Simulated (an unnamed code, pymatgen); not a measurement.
# Simulating diffraction from AlGa₂

Aim: the powder lines of AlGa2, from the structure by a short script. A made-up structure: cell and coordinates come from a r2SCAN relaxation of a made-up starting structure.

Library: pymatgen 2026.9.24; kinematic powder X-ray diffraction, neutral independent atoms without anomalous dispersion, Lorentz-polarisation factor of an unpolarised beam without monochromator. For the neutron runs: kinematic powder neutron diffraction, constant wavelength, bound coherent scattering lengths of natural elements, Lorentz factor 1/(sin² θ cos θ), nuclear scattering alone.

## Run 1: Mo Kα (mean) X-rays, λ = 0.71073 Å

File POSCAR:

```
sample
1.0
    3.5715637900     0.0000000000     0.0000000000
    0.0000000000     3.5715637900     0.0000000000
    0.0000000000     0.0000000000     8.1422420200
Ga Al
4 2
Direct
0.50000000 0.50000000 0.16643000
0.00000000 0.00000000 0.33357000
0.00000000 0.00000000 0.66643000
0.50000000 0.50000000 0.83357000
0.00000000 0.00000000 0.00000000
0.50000000 0.50000000 0.50000000
```

run.py:

```python
from pymatgen.analysis.diffraction.xrd import XRDCalculator
from pymatgen.core import Structure

s = Structure.from_file("POSCAR")
print(s.composition.formula, "|", len(s), "sites | density %.3f g/cm^3" % s.density)
calc = XRDCalculator(wavelength="MoKa")
pat = calc.get_pattern(s, two_theta_range=(1, 50))
from math import pi
print("  2theta        Q        d        I  hkl")
for tt, d, i, hkls in zip(pat.x, pat.d_hkls, pat.y, pat.hkls):
    if i >= 1:
        print(f"{tt:8.3f} {2 * pi / d:8.4f} {d:8.4f} {i:8.2f}  " + " ".join("(" + " ".join(map(str, h["hkl"])) + ")x%d" % h["multiplicity"] for h in hkls))
```

```console
$ python run.py
```

```text
Al2 Ga4 | 6 sites | density 5.322 g/cm^3
  2theta        Q        d        I  hkl
  10.015   1.5434   4.0711     8.33  (0 0 2)x2
  12.475   1.9210   3.2707    20.73  (1 0 1)x8
  16.178   2.4879   2.5255    76.40  (1 1 0)x4
  18.931   2.9076   2.1609   100.00  (1 0 3)x8
  19.063   2.9277   2.1461     6.96  (1 1 2)x8
  20.108   3.0867   2.0356     1.58  (0 0 4)x2
  22.957   3.5185   1.7858    28.90  (2 0 0)x4
  25.101   3.8421   1.6354     3.12  (2 0 2)x8
  25.915   3.9645   1.5848     2.97  (1 1 4)x8
  26.209   4.0087   1.5674     5.59  (2 1 1)x16
  27.754   4.2405   1.4817     2.22  (1 0 5)x8
  29.921   4.5644   1.3766    51.31  (2 1 3)x16
  30.362   4.6301   1.3570     6.12  (0 0 6)x2
  30.701   4.6805   1.3424     1.71  (2 0 4)x8
  32.690   4.9758   1.2627     9.57  (2 2 0)x4
  34.273   5.2097   1.2061     1.12  (2 2 2)x8
  34.588   5.2562   1.1954    15.76  (1 1 6)x8
  35.116   5.3338   1.1780     1.06  (3 0 1)x8
  36.316   5.5101   1.1403     1.78  (2 1 5)x16
  36.678   5.5632   1.1294    12.77  (3 1 0)x8
  38.046   5.7631   1.0902    11.15  (3 0 3)x8
  38.116   5.7733   1.0883     1.54  (3 1 2)x16
  38.404   5.8152   1.0805    10.76  (2 0 6)x8
  42.179   6.3621   0.9876     1.11  (3 1 4)x16
  42.371   6.3897   0.9833     1.06  (3 2 1)x16
  44.902   6.7522   0.9305    11.55  (3 2 3)x16
  45.215   6.7968   0.9244     5.61  (2 2 6)x8
  46.906   7.0369   0.8929     2.40  (4 0 0)x4
  47.808   7.1644   0.8770     4.43  (1 0 9)x8
  48.329   7.2378   0.8681     8.45  (3 1 6)x16
  49.939   7.4638   0.8418     1.83  (3 3 0)x4
```

Run time: 1.4 s on 4 threads of AMD EPYC 9R14 (Zen 4) (shared host), peak memory 0.16 GiB.

31 lines are printed; the strongest is 103 at 18.93° (d = 2.161 Å).

## Run 2: neutrons of λ = 2.52 Å

run.py:

```python
from pymatgen.analysis.diffraction.neutron import NDCalculator
from pymatgen.core import Lattice, Structure

s = Structure.from_spacegroup(
    "I4/mmm", Lattice.tetragonal(3.57156, 8.14224),
    ["Ga", "Al"],
    [[0.5, 0.5, 0.16643],
     [0, 0, 0]], tol=1e-3)
print(s.composition.formula, "|", len(s), "sites | density %.3f g/cm^3" % s.density)
calc = NDCalculator(wavelength=2.52, debye_waller_factors={"Ga": 0.64, "Al": 0.59})
pat = calc.get_pattern(s, two_theta_range=(10, 90))
from math import pi
print("  2theta        Q        d        I  hkl")
for tt, d, i, hkls in zip(pat.x, pat.d_hkls, pat.y, pat.hkls):
    if i >= 0.1:
        print(f"{tt:8.3f} {2 * pi / d:8.4f} {d:8.4f} {i:8.2f}  " + " ".join("(" + " ".join(map(str, h["hkl"])) + ")x%d" % h["multiplicity"] for h in hkls))
```

```console
$ python run.py
```

```text
Al2 Ga4 | 6 sites | density 5.322 g/cm^3
  2theta        Q        d        I  hkl
  36.058   1.5434   4.0711     3.53  (0 0 2)x2
  45.317   1.9210   3.2707     9.57  (1 0 1)x8
  59.857   2.4879   2.5255    65.19  (1 1 0)x4
  71.335   2.9076   2.1609   100.00  (1 0 3)x8
  71.905   2.9277   2.1461     4.37  (1 1 2)x8
  76.485   3.0867   2.0356     1.07  (0 0 4)x2
  89.752   3.5185   1.7858    37.94  (2 0 0)x4
```

Run time: 1.1 s on 4 threads of AMD EPYC 9R14 (Zen 4), with other jobs on the host, peak memory 0.16 GiB.

7 lines are printed; the strongest is 103 at 71.33° (d = 2.161 Å).

## Run 3: Cr Kα (mean) X-rays, λ = 2.291 Å

File sample.cif:

```cif
data_sample
_cell_length_a 3.57156
_cell_length_b 3.57156
_cell_length_c 8.14224
_cell_angle_alpha 90.0000
_cell_angle_beta 90.0000
_cell_angle_gamma 90.0000
_space_group_name_H-M_alt 'I4/mmm'
_space_group_IT_number 139
loop_
_space_group_symop_operation_xyz
  'x,y,z'
  '-x,-y,-z'
  '-y,x,z'
  'y,-x,-z'
  '-x,-y,z'
  'x,y,-z'
  'y,-x,z'
  '-y,x,-z'
  'x,-y,-z'
  '-x,y,z'
  '-y,-x,-z'
  'y,x,z'
  '-x,y,-z'
  'x,-y,z'
  'y,x,-z'
  '-y,-x,z'
  'x+1/2,y+1/2,z+1/2'
  '-x+1/2,-y+1/2,-z+1/2'
  '-y+1/2,x+1/2,z+1/2'
  'y+1/2,-x+1/2,-z+1/2'
  '-x+1/2,-y+1/2,z+1/2'
  'x+1/2,y+1/2,-z+1/2'
  'y+1/2,-x+1/2,z+1/2'
  '-y+1/2,x+1/2,-z+1/2'
  'x+1/2,-y+1/2,-z+1/2'
  '-x+1/2,y+1/2,z+1/2'
  '-y+1/2,-x+1/2,-z+1/2'
  'y+1/2,x+1/2,z+1/2'
  '-x+1/2,y+1/2,-z+1/2'
  'x+1/2,-y+1/2,z+1/2'
  'y+1/2,x+1/2,-z+1/2'
  '-y+1/2,-x+1/2,z+1/2'
loop_
_atom_site_label
_atom_site_type_symbol
_atom_site_fract_x
_atom_site_fract_y
_atom_site_fract_z
_atom_site_occupancy
  Ga1 Ga 0.500000 0.500000 0.16643 1
  Al1 Al 0.000000 0.000000 0.000000 1
```

run.py:

```python
from pymatgen.analysis.diffraction.xrd import XRDCalculator
from pymatgen.io.cif import CifParser

s = CifParser("sample.cif", occupancy_tolerance=1.01).parse_structures(primitive=False)[0]
print(s.composition.formula, "|", len(s), "sites | density %.3f g/cm^3" % s.density)
calc = XRDCalculator(wavelength="CrKa")
pat = calc.get_pattern(s, two_theta_range=(0, 150))
rows = sorted(zip(pat.y, pat.x, pat.d_hkls, pat.hkls), key=lambda r: -r[0])[:25]
print("the strongest lines\n     I   2theta       d  hkl")
for i, tt, d, hkls in rows:
    print("%6.1f %8.3f %7.4f  " % (i, tt, d) + " ".join("(" + " ".join(map(str, h["hkl"])) + ")x%d" % h["multiplicity"] for h in hkls))
```

```console
$ python run.py
```

```text
Al2 Ga4 | 6 sites | density 5.322 g/cm^3
the strongest lines
     I   2theta       d  hkl
 100.0   64.024  2.1609  (1 0 3)x8
  81.2   53.947  2.5255  (1 1 0)x4
  80.1  112.640  1.3766  (2 1 3)x16
  72.9  146.776  1.1954  (1 1 6)x8
  28.2   79.801  1.7858  (2 0 0)x4
  24.7  130.231  1.2627  (2 2 0)x4
  24.2   41.002  3.2707  (1 0 1)x8
  10.3   32.684  4.0711  (0 0 2)x2
  10.2  115.155  1.3570  (0 0 6)x2
   6.9   64.520  2.1461  (1 1 2)x8
   6.1   93.914  1.5674  (2 1 1)x16
   4.6  143.534  1.2061  (2 2 2)x8
   3.2   88.927  1.6354  (2 0 2)x8
   3.2   92.569  1.5848  (1 1 4)x8
   3.0  117.148  1.3424  (2 0 4)x8
   2.7  101.266  1.4817  (1 0 5)x8
   1.5   68.492  2.0356  (0 0 4)x2
```

It took 1.1 s on 4 threads of AMD EPYC 9R14 (Zen 4) (shared host), peak memory 0.17 GiB.

17 lines are printed; the strongest is 103 at 64.02° (d = 2.161 Å).

**Reading.** The cell of run 1 is tetragonal, I4/mmm. All indices obey h+k+l=2n, so the lattice is body-centred (I). The space group sets no further condition on zones or rows. Absences alone leave I4, I-4, I4/m, I422, I4mm, I-4m2, I-42m and I4/mmm; intensities must choose among them.

[Logs are printed without paths, hosts, clocks, repeated set-up lines and the standing remarks that a program may print on its own settings, such as how far it seeks lower states.]

[A formula made up here can match a known compound.]
